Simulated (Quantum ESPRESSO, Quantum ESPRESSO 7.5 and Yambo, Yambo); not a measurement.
## WS2 (Tungstenite): Bethe-Salpeter spectra with Yambo

Wanted: excitons and ε₂ of WS2 (Tungstenite), with cost.

Method: PBEsol and many-body steps on it, plane waves, in Quantum ESPRESSO 7.5 and Yambo 5.3.0.

## Step 1: Starting point

Symmetry: R3m, No. 160, trigonal system. The conventional cell has a = 3.158 Å, b = 3.158 Å, c = 18.490 Å, α = 90.00°, β = 90.00°, γ = 120.00°. Nearest to W lie 6 S at 2.40 Å. Nearest to S lie 3 W at 2.40 Å. S has 3 W at 2.40 Å nearest. Farther neighbours and most contacts between anions are not listed.

As a file:

```cif
data_structure
_symmetry_space_group_name_H-M 'R3m:H'
_symmetry_Int_Tables_number 160
_cell_length_a 3.1580
_cell_length_b 3.1580
_cell_length_c 18.4900
_cell_angle_alpha 90.000
_cell_angle_beta 90.000
_cell_angle_gamma 120.000
_cell_volume 159.70
loop_
_atom_site_label
_atom_site_type_symbol
_atom_site_symmetry_multiplicity
_atom_site_Wyckoff_symbol
_atom_site_fract_x
_atom_site_fract_y
_atom_site_fract_z
_atom_site_occupancy
W1 W 3 a 0.66667 0.33333 0.33267 1
S1 S 3 a 0.66667 0.33333 0.08379 1
S2 S 3 a 0.33333 0.66667 0.24817 1
```

Geometry: measured (diffraction); atoms relaxed with PBEsol. The runs that relaxed it are not among those shown. Spin-orbit coupling is left out unless a step names it.

## Step 2: Empty states on the mesh, 4×4×4 mesh, 133 bands

This step: Quantum ESPRESSO 7.5; DFT, PBEsol, plane waves, norm-conserving pseudopotentials.

The sums over transitions need many empty states on a uniform mesh; this step solves for them.

Contents of pw.in:

```
&control
  calculation = 'nscf'
  prefix = 'x'
  outdir = 'o'
  pseudo_dir = 'pseudo'
/
&system
  ibrav = 0
  nat = 3
  ntyp = 2
  ecutwfc = 62.0
  nbnd = 133
  force_symmorphic = .true.
/
&electrons
  conv_thr = 1e-9
  electron_maxstep = 80
  diago_full_acc = .true.
  diago_thr_init = 5e-6
/
ATOMIC_SPECIES
  W 183.84 W.upf
  S 32.06 S.upf
CELL_PARAMETERS angstrom
  1.5790000000 0.9116360751 6.1633333333
  -1.5790000000 0.9116360751 6.1633333333
  -0.0000000000 -1.8232721501 6.1633333333
ATOMIC_POSITIONS crystal
  W 0.0006659083 0.0006659083 0.0006659083
  S 0.2495424176 0.2495424176 0.2495424176
  S 0.4184916740 0.4184916740 0.4184916740
K_POINTS automatic
  4 4 4 0 0 0
```

The run is started by

```console
> OMP_NUM_THREADS=1 mpirun -n 4 pw.x -nk 4 -in pw.in > pw.out
```

Output:

```text
Program PWSCF v.7.5 starts

     This program is part of the open-source Quantum ESPRESSO suite
     for quantum simulation of materials; please cite
         "P. Giannozzi et al., J. Phys.:Condens. Matter 21 395502 (2009);
         "P. Giannozzi et al., J. Phys.:Condens. Matter 29 465901 (2017);
         "P. Giannozzi et al., J. Chem. Phys. 152 154105 (2020);
     in publications or presentations arising from this work. More details at

     Atomic positions and unit cell read from directory:
     o/x.save/

     Message from routine setup:
[...]
63.0521  63.4855  63.6112  65.7815  66.2682  66.3124  66.8694  67.0858
     [... 5 further rows ...]
    92.9870  93.2952  93.5669  94.2261  94.4063  95.5796  95.6147  96.5124
    96.9224  97.1635  98.0070  98.8570  99.3333

          k =-0.5088-0.2938 0.1738 (  2970 PWs)   bands (ev):

     [... further k-points ...]

     highest occupied, lowest unoccupied level (ev):    11.6591   12.9876

     XML data file, pseudopotentials, collected wavefunctions

=------------------------------------------------------------------------------=
   JOB DONE.
=------------------------------------------------------------------------------=
```

Run time: 31 s. Hardware: 4 MPI ranks of Arm Neoverse V1, shared host; peak memory 0.37 GiB.

Numbers from this step:

```
gap                                                           : 1.328 eV
k of the valence top                                          : -0.5, -0.5, -0.5
k of the conduction bottom                                    : 0, 0, 0.25
least direct gap                                              : 2.286 eV
k points computed                                             : 13
lowest point of the top converged band, above the valence top : 84.5590 eV
```

On this mesh the gap is 1.328 eV.

The density comes from a self-consistent run that is not shown.

## Step 3: Conversion and set-up

This step: Yambo 5.3.0; conversion and set-up on PBEsol, plane waves, norm-conserving pseudopotentials.

The states are converted to the many-body program's format and the q mesh is built.

The run is started by

```console
> (cd o/x.save; p2y > p2y.log; mv SAVE ../..); yambo > setup.log
```

Output:

```text
 Yambo, version 5.3.0

 [02] CORE Variables Setup
 =========================

  [02.01] Unit cells
  ==================

  Cell kind             :  Unknown
  Atoms in the cell     :  W  S
  number of W  atoms    :  1
  number of S  atoms    :  2

  List of atomic masses
  Mass of W     :  183.8400
  Mass of S     :  32.06000

  List of atomic coordinates    : [cc]
  W1       :  0.45786E-19  0.12584E-12  0.23268E-01  order 1
  S1       : -0.11426E-16  0.47157E-10   8.7193      order 2
  S2       : -0.25557E-16  0.79084E-10   14.623      order 3

[...]
Q [ 1]         [rlu]:  0.000000  0.000000  0.000000
 Q [ 2]         [rlu]: -0.56222E-16 -0.56222E-16  0.25000
 Q [ 3]         [rlu]:  0.33238E-16  0.33238E-16 -0.50000
[...]
Q [ 8]         [rlu]:  0.250000  0.250000  0.250000
 Q [ 9]         [rlu]:  0.250000  0.250000  0.500000
 Q [10]         [rlu]:  0.250000  0.250000 -0.250000
 Q [11]         [rlu]:  0.250000  0.500000  0.500000
 Q [12]         [rlu]:  0.250000  0.500000  0.750000
 Q [13]         [rlu]: -0.500000 -0.500000 -0.500000

  [03.01] X indexes
  =================

   [03.01.01] Sigma indexes
   ========================

 [06] Game Over & Game summary
```

## Step 4: Screening and self-energy, 4×4×4 mesh, 133 bands, screening to 163.3 eV

G0W0 replaces the xc potential by the self-energy, built once from these orbitals. Only a window of levels is corrected, while the sums run over the empty bands that the input names.

This step: G0W0 on PBEsol, plane waves, norm-conserving pseudopotentials.

Contents of gw1.in:

```
HF_and_locXC
gw0
dyson
ppa
em1d
rim_cut
RandQpts= 1000000
RandGvec= 1 RL
EXXRLvcs= 62 Ry
VXCRLvcs= 248 Ry
Chimod= "HARTREE"
% BndsRnXp
 1 | 133 |
%
NGsBlkXp= 12 Ry
% LongDrXp
 1 | 1 | 1 |
%
% GbndRnge
 1 | 133 |
%
DysSolver= "n"
ExtendOut
PPAPntXp= 27.21138 eV
% QPkrange
 13 | 13 | 12 | 15 |
 2 | 2 | 12 | 15 |
 1 | 1 | 12 | 15 |
%
```

The run is started by

```console
> OMP_NUM_THREADS=1 mpirun -n 4 yambo -F gw1.in -J gw1 -C gw1 > gw1.log
```

Output:

```text
 Yambo, version 5.3.0

 [02] CORE Variables Setup
 =========================

  [... cell, symmetries and grids as in the set-up ...]

  [02.05] Energies & Occupations
  ==============================

  [X] === General ===
  [X] Electronic Temperature                        :  0.000000  0.000000 [eV K]
  [X] Bosonic    Temperature                        :  0.000000  0.000000 [eV K]
  [X] Finite Temperature mode                       : no
  [X] El. density                                   :  0.48843E+24 [cm-3]
[...]
QP @ state[ 1 ] b range                          :  12  15
   QP @ state[ 2 ] K range                          :  13  13
   QP @ state[ 2 ] b range                          :  12  15
   GF energies kind                                 : Perdew, Burke & Ernzerhof SOL(X)+Perdew, Burke & Ernzerhof SOL(C)
   GF WF`s kind                                     : Perdew, Burke & Ernzerhof SOL(X)+Perdew, Burke & Ernzerhof SOL(C)
   Xs energies kind                                 : Perdew, Burke & Ernzerhof SOL(X)+Perdew, Burke & Ernzerhof SOL(C)
   Xs WF`s kind                                     : Perdew, Burke & Ernzerhof SOL(X)+Perdew, Burke & Ernzerhof SOL(C)

 [11] Game Over & Game summary
```

Numbers from this step:

- G0W0 gap on the points computed: 1.841 eV
- starting gap on the mesh: 1.328 eV
- k of the valence top: -0.5, -0.5, -0.5
- k of the conduction bottom: 0, 0, 0.25
- least direct G0W0 gap on the computed points: 2.820 eV

The gap on the mesh goes from 1.33 eV to 1.84 eV, a correction of +0.51 eV.

The gap opens by 0.513 eV; the next steps shift the empty bands rigidly by 0.534 eV, the correction at the start's least direct gap.

## Step 5: Empty states on the mesh, 4×4×4 mesh, 25 bands

This step: Quantum ESPRESSO 7.5; DFT, PBEsol, plane waves, norm-conserving pseudopotentials.

Changes to pw.in since step 2:

```diff
@@ -11,3 +11,3 @@
   ecutwfc = 62.0
-  nbnd = 133
+  nbnd = 25
   force_symmorphic = .true.
```

The run is started by

```console
> OMP_NUM_THREADS=1 mpirun -n 4 pw.x -nk 4 -in pw.in > pw.out
```

Output:

```text
[banner, memory and clock lines left out]
Program PWSCF v.7.5 starts

     Atomic positions and unit cell read from directory:
     o/x.save/

     Message from routine setup:
     using ibrav=0 with symmetry is DISCOURAGED, use correct ibrav instead

     G-vector sticks info

     bravais-lattice index     =            0
     lattice parameter (alat)  =      12.1460  a.u.
     unit-cell volume          =     359.2255 (a.u.)^3
     number of atoms/cell      =            3
     number of atomic types    =            2
     number of electrons       =        26.00
[...]
14.1721  16.2612  19.3223  19.9912  21.4966  21.4966  23.4367  23.4367
    24.3488

          k = 0.0000-0.5875 0.0869 (  2968 PWs)   bands (ev):

[...]
23.8194

          k = 0.0000 1.1751-0.1738 (  2948 PWs)   bands (ev):

[...]
6.3121   7.4657   9.0872   9.8251   9.9118  13.9356  14.2194  15.2212
    15.5258  15.9901  18.0861  18.8027  21.1931  22.3844  22.8046  25.3726
    25.4947

          k =-0.5088-0.2938 0.1738 (  2970 PWs)   bands (ev):

     [... further k-points ...]

     highest occupied, lowest unoccupied level (ev):    11.6591   12.9876

     XML data file, pseudopotentials, collected wavefunctions
```

The job ended after 6.7 s (4 MPI ranks; peak memory 0.27 GiB; 26 s of CPU time).

Numbers from this step:

```
gap                                                           : 1.328 eV
k of the valence top                                          : -0.5, -0.5, -0.5
k of the conduction bottom                                    : 0, 0, 0.25
least direct gap                                              : 2.286 eV
k points computed                                             : 13
lowest point of the top converged band, above the valence top : 12.07 eV
```

On this mesh the gap is 1.328 eV.

## Step 6: Conversion and set-up

This step: Yambo 5.3.0; conversion and set-up on PBEsol, plane waves, norm-conserving pseudopotentials.

The run is started by

```console
> (cd o/x.save; p2y > p2y.log; mv SAVE ../..); yambo > setup.log
```

Output:

```text
 Yambo, version 5.3.0

 [02] CORE Variables Setup
 =========================

  [02.01] Unit cells
  ==================

  Cell kind             :  Unknown
  Atoms in the cell     :  W  S
  number of W  atoms    :  1
  number of S  atoms    :  2

  List of atomic masses
  Mass of W     :  183.8400
  Mass of S     :  32.06000

  List of atomic coordinates    : [cc]
  W1       :  0.45786E-19  0.12584E-12  0.23268E-01  order 1
  S1       : -0.11426E-16  0.47157E-10   8.7193      order 2
  S2       : -0.25557E-16  0.79084E-10   14.623      order 3

[...]
Q [ 1]         [rlu]:  0.000000  0.000000  0.000000
 Q [ 2]         [rlu]: -0.56222E-16 -0.56222E-16  0.25000
 Q [ 3]         [rlu]:  0.33238E-16  0.33238E-16 -0.50000
[...]
Q [ 8]         [rlu]:  0.250000  0.250000  0.250000
 Q [ 9]         [rlu]:  0.250000  0.250000  0.500000
 Q [10]         [rlu]:  0.250000  0.250000 -0.250000
 Q [11]         [rlu]:  0.250000  0.500000  0.500000
 Q [12]         [rlu]:  0.250000  0.500000  0.750000
 Q [13]         [rlu]: -0.500000 -0.500000 -0.500000

  [03.01] X indexes
  =================

   [03.01.01] Sigma indexes
   ========================

 [06] Game Over & Game summary
```

(Continued in part 2 of 4.)

[Paths, hosts, dates, memory and timing lines, banners, echoed tables and standing remarks are left out of the program output.]

[Logs are printed without paths, hosts, clocks, repeated set-up lines and the standing remarks that a program may print on its own settings, such as how far it seeks lower states.]

[Runs of the session that timed out or met a known fault of the program may be left out.]

[Hosts, paths, dates, database ids (printed as entryN), source tags and the programs' standing remarks are cut or masked in the printed files.]
